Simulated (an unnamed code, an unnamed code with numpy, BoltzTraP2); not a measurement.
# Strain and the band edges of ZnSnN2 (invented, started as alpha-NaFeO2), part 2 of 2

Aim: how do the band edges of ZnSnN2 (invented, started as alpha-NaFeO2) move and split under small strains? The cell was relaxed beforehand at this level; its volume lies 11.5 % under that of the starting entry.

unnamed code; DFT LDA, scalar-relativistic, plane waves, PAW.

So far. Step 5 (Strained cell: uniform, -0.5 %): The pressure is 3.08 GPa.

## Step 8: Strained cell: along z, +0.5 % (continued)

From the run's Fermi level; bands 1 to 18 are filled. Levels at the listed points:

```tsv
k1	k2	k3	band 16 (eV)	band 17 (eV)	band 18 (eV)	band 19 (eV)	band 20 (eV)	band 21 (eV)
0	0.5	0.5	-3.419	-0.5143	-0.4707	0.2611	3.229	7.24
0.5	0	0.5	-3.419	-0.5143	-0.4707	0.2611	3.229	7.24
0.5	0.5	0	-3.419	-0.5143	-0.4707	0.2611	3.229	7.24
0	0	0	-1.306	-0.5718	-0.5718	0.5447	3.062	7.848
-7.00e-4	-0.1995	0.1987	-3.497	-2.866	-0.4111	4.113	4.895	7.127
-7.00e-4	0.1987	-0.1995	-3.497	-2.866	-0.4111	4.113	4.895	7.127
-0.1995	-7.00e-4	0.1987	-3.497	-2.866	-0.4111	4.113	4.895	7.127
0.1987	-7.00e-4	-0.1995	-3.497	-2.866	-0.4111	4.113	4.895	7.127
-0.1995	0.1987	-7.00e-4	-3.497	-2.866	-0.4111	4.113	4.895	7.127
0.1987	-0.1995	-7.00e-4	-3.497	-2.866	-0.4111	4.113	4.895	7.127
```

## Step 9: Strained cell: along z, -0.5 %

The opposite sign, so that central differences cancel the even orders.

Input file input.yaml:

```yaml
crystal:
  lattice:
    - [1.5690133856, 0.9058701416, 5.0557576585]
    - [-1.5690133856, 0.9058701416, 5.0557576585]
    - [0.0, -1.8117407601, 5.0557575739]
  atoms:
    - { symbol: Zn, position: [1.0, 0.0, 0.0] }
    - { symbol: Sn, position: [0.5, 0.5, 0.5] }
    - { symbol: "N", position: [0.2476371303, 0.2476371303, 0.2476371303] }
    - { symbol: "N", position: [0.7523628697, 0.7523628697, 0.7523628697] }
kpoints:
  mp_grid: { grid: [9, 9, 9] }
hamiltonian:
  xc: lda
scf:
  occupations: { method: gaussian, width: 0.01 }
  n_extra_bands: 7
output:
  forces: true
  stress: true
  eigenvalues: true
  eigenstates:
    kpoints:
      - [0.0, 0.5, 0.5]
      - [0.5, 0.0, 0.5]
      - [0.5, 0.5, 0.0]
      - [0.0, 0.0, 0.0]
      - [-0.000740541, -0.199451508, 0.198691814]
      - [-0.000740541, 0.198691814, -0.199451508]
      - [-0.199451508, -0.000740541, 0.198691814]
      - [0.198691814, -0.000740541, -0.199451508]
      - [-0.199451508, 0.198691814, -0.000740541]
      - [0.198691814, -0.199451508, -0.000740541]
  write_potential: true
  volumetric_format: npy
relax:
  adjacent_minimum: "off"
  f_tol: 0.002
  max_steps: 30
```

Started as:

```sh
dft run input.yaml --threads 2 --pin off --max-ram 5120MiB --backend cpu --events-out ev --progress --plain --runs-dir out
```

Numbers of over 12 decimals in the logs are rounded to 6 here.

Output:

```text
[...]
Crystal: 4 atoms, lattice volume = 43.115 Å³
Basis set: ecut = 420 eV, 833 PW (Γ), FFT grids on a1−a2, a2, −a2+a3
Bands: 25, of which v1, the nominal top of the filled ones, is band 18 counted from 1 (17 counted from 0)
Symmetry: 12 space group operations
[...]
k-points: 85 of 729
[...]
--- Relaxed structure (3 steps of the walk, 3 accepted, 0 SCFs on fresh bases) ---
  F+E_penalty+E_count = -9872.79095439 eV   max|allowed force component| = 1.048e-5 eV/Å
  atoms:
    - { symbol: Zn, position: [1.0, 5.551115123125783e-17, 0.0] }
    - { symbol: Sn, position: [0.500000, 0.500000, 0.5] }
    - { symbol: N, position: [0.247783, 0.247783, 0.247783] }
    - { symbol: N, position: [0.752217, 0.752217, 0.752217] }
[key lines of the parts left out:]
SCF converged after 6 iterations
Free energy (F): -9872.790954 eV
Fermi energy:    13.715761 eV
P = ⅓ Tr σ = 0.9142 GPa (9.142 kbar)
```

It took 2.7 s on 2 threads of AMD EPYC 9R45, shared host; peak memory 0.46 GiB.

From the run's Fermi level; bands 1 to 18 are filled. Levels at the listed points:

```tsv
k1	k2	k3	band 16 (eV)	band 17 (eV)	band 18 (eV)	band 19 (eV)	band 20 (eV)	band 21 (eV)
0	0.5	0.5	-3.433	-0.5381	-0.4703	0.2681	3.242	7.259
0.5	0	0.5	-3.433	-0.5381	-0.4703	0.2681	3.242	7.259
0.5	0.5	0	-3.433	-0.5381	-0.4703	0.2681	3.242	7.259
0	0	0	-1.283	-0.62	-0.62	0.5883	2.963	7.744
-7.00e-4	-0.1995	0.1987	-3.581	-2.928	-0.4161	4.113	4.957	7.052
-7.00e-4	0.1987	-0.1995	-3.581	-2.928	-0.4161	4.113	4.957	7.052
-0.1995	-7.00e-4	0.1987	-3.581	-2.928	-0.4161	4.113	4.957	7.052
0.1987	-7.00e-4	-0.1995	-3.581	-2.928	-0.4161	4.113	4.957	7.052
-0.1995	0.1987	-7.00e-4	-3.581	-2.928	-0.4161	4.113	4.957	7.052
0.1987	-0.1995	-7.00e-4	-3.581	-2.928	-0.4161	4.113	4.957	7.052
```

## Step 10: Deformation potentials

Levels of different cells share no zero. Differences between bands need none; single edges are taken against no reference.

This step: DFT LDA, scalar-relativistic, plane waves, PAW (unnamed code with numpy post-processing).

Numbers from this step:

- modulus for uniform scaling (Voigt): 198.5 GPa
- longitudinal constants: 392, 392, 357.3 GPa, along x, y and z of the run's Cartesian frame, ions relaxed
- volume deformation potential of the gap: -3.652 eV, dE_gap/dlnV

Central differences at +-0.005; hydro per unit volume strain; mean over a degenerate set; potential at the nuclei: smooth potential under a Gaussian of 0.2 Å, mean over atoms; neither reference gives absolute potentials. Deformation, by row:

```tsv
strain	band	point	kx (Å⁻¹)	ky (Å⁻¹)	kz (Å⁻¹)	dE/d(strain), from the electrostatic potential at the nuclei (eV)	the same from the deepest semicore band (eV)	lowest branch less the mean (eV)	highest branch less the mean (eV)
hydro	conduction	F	1.001	0.578	-0.412	-	-	-	-
hydro	conduction	Γ	0	0	0	-	-	-	-
hydro	valence	Γ-S_0 0.58	0.398	-0.691	-0.001	-	-	-	-
xx	conduction	F	1.001	0.578	-0.412	-	-	-	-
xx	conduction	Γ	0	0	0	-	-	-	-
xx	valence	Γ-S_0 0.58	0.398	-0.691	-0.001	-	-	-	-
zz	conduction	F	1.001	0.578	-0.412	-	-	-	-
zz	conduction	Γ	0	0	0	-	-	-	-
zz	valence	Γ-S_0 0.58	0.398	-0.691	-0.001	-	-	-	-
```

One per cent more volume, by uniform scaling, moves the gap of 0.68 eV by -37 meV.

## Step 11: Summary of results

```yaml
modulus_for_uniform_scaling_voigt: 198.5 GPa
longitudinal_constants: 392, 392, 357.3 GPa, along x, y and z of the run's Cartesian frame, ions relaxed
volume_deformation_potential_of_the_gap: -3.652 eV, dE_gap/dlnV
```

The gap changes by -3.65 eV per unit of uniform volume strain; no pressure coefficient is given, since the simple scheme used here fails for monoclinic and triclinic cells, for very soft cells and where levels near the edge can cross. Uniform shrinking of the cell opens the gap. Differences between bands need no reference. Shifts of a single edge depend on the reference, and the one used here is not absolute. Spin–orbit coupling is left out, which can shift and split bands of the heavier elements. The structure was built on a prototype and is not known to exist; its stability against other structures was not tested. A valley off the symmetry points is so flat that its masses mean little at room temperature.

[Launcher and loader lines and one remark on files are left out of these logs.]

[Logs are printed without paths, hosts, clocks, repeated set-up lines and the standing remarks that a program may print on its own settings, such as how far it seeks lower states.]

[Hosts, paths, dates, database ids (printed as entryN), source tags and the programs' standing remarks are cut or masked in the printed files.]
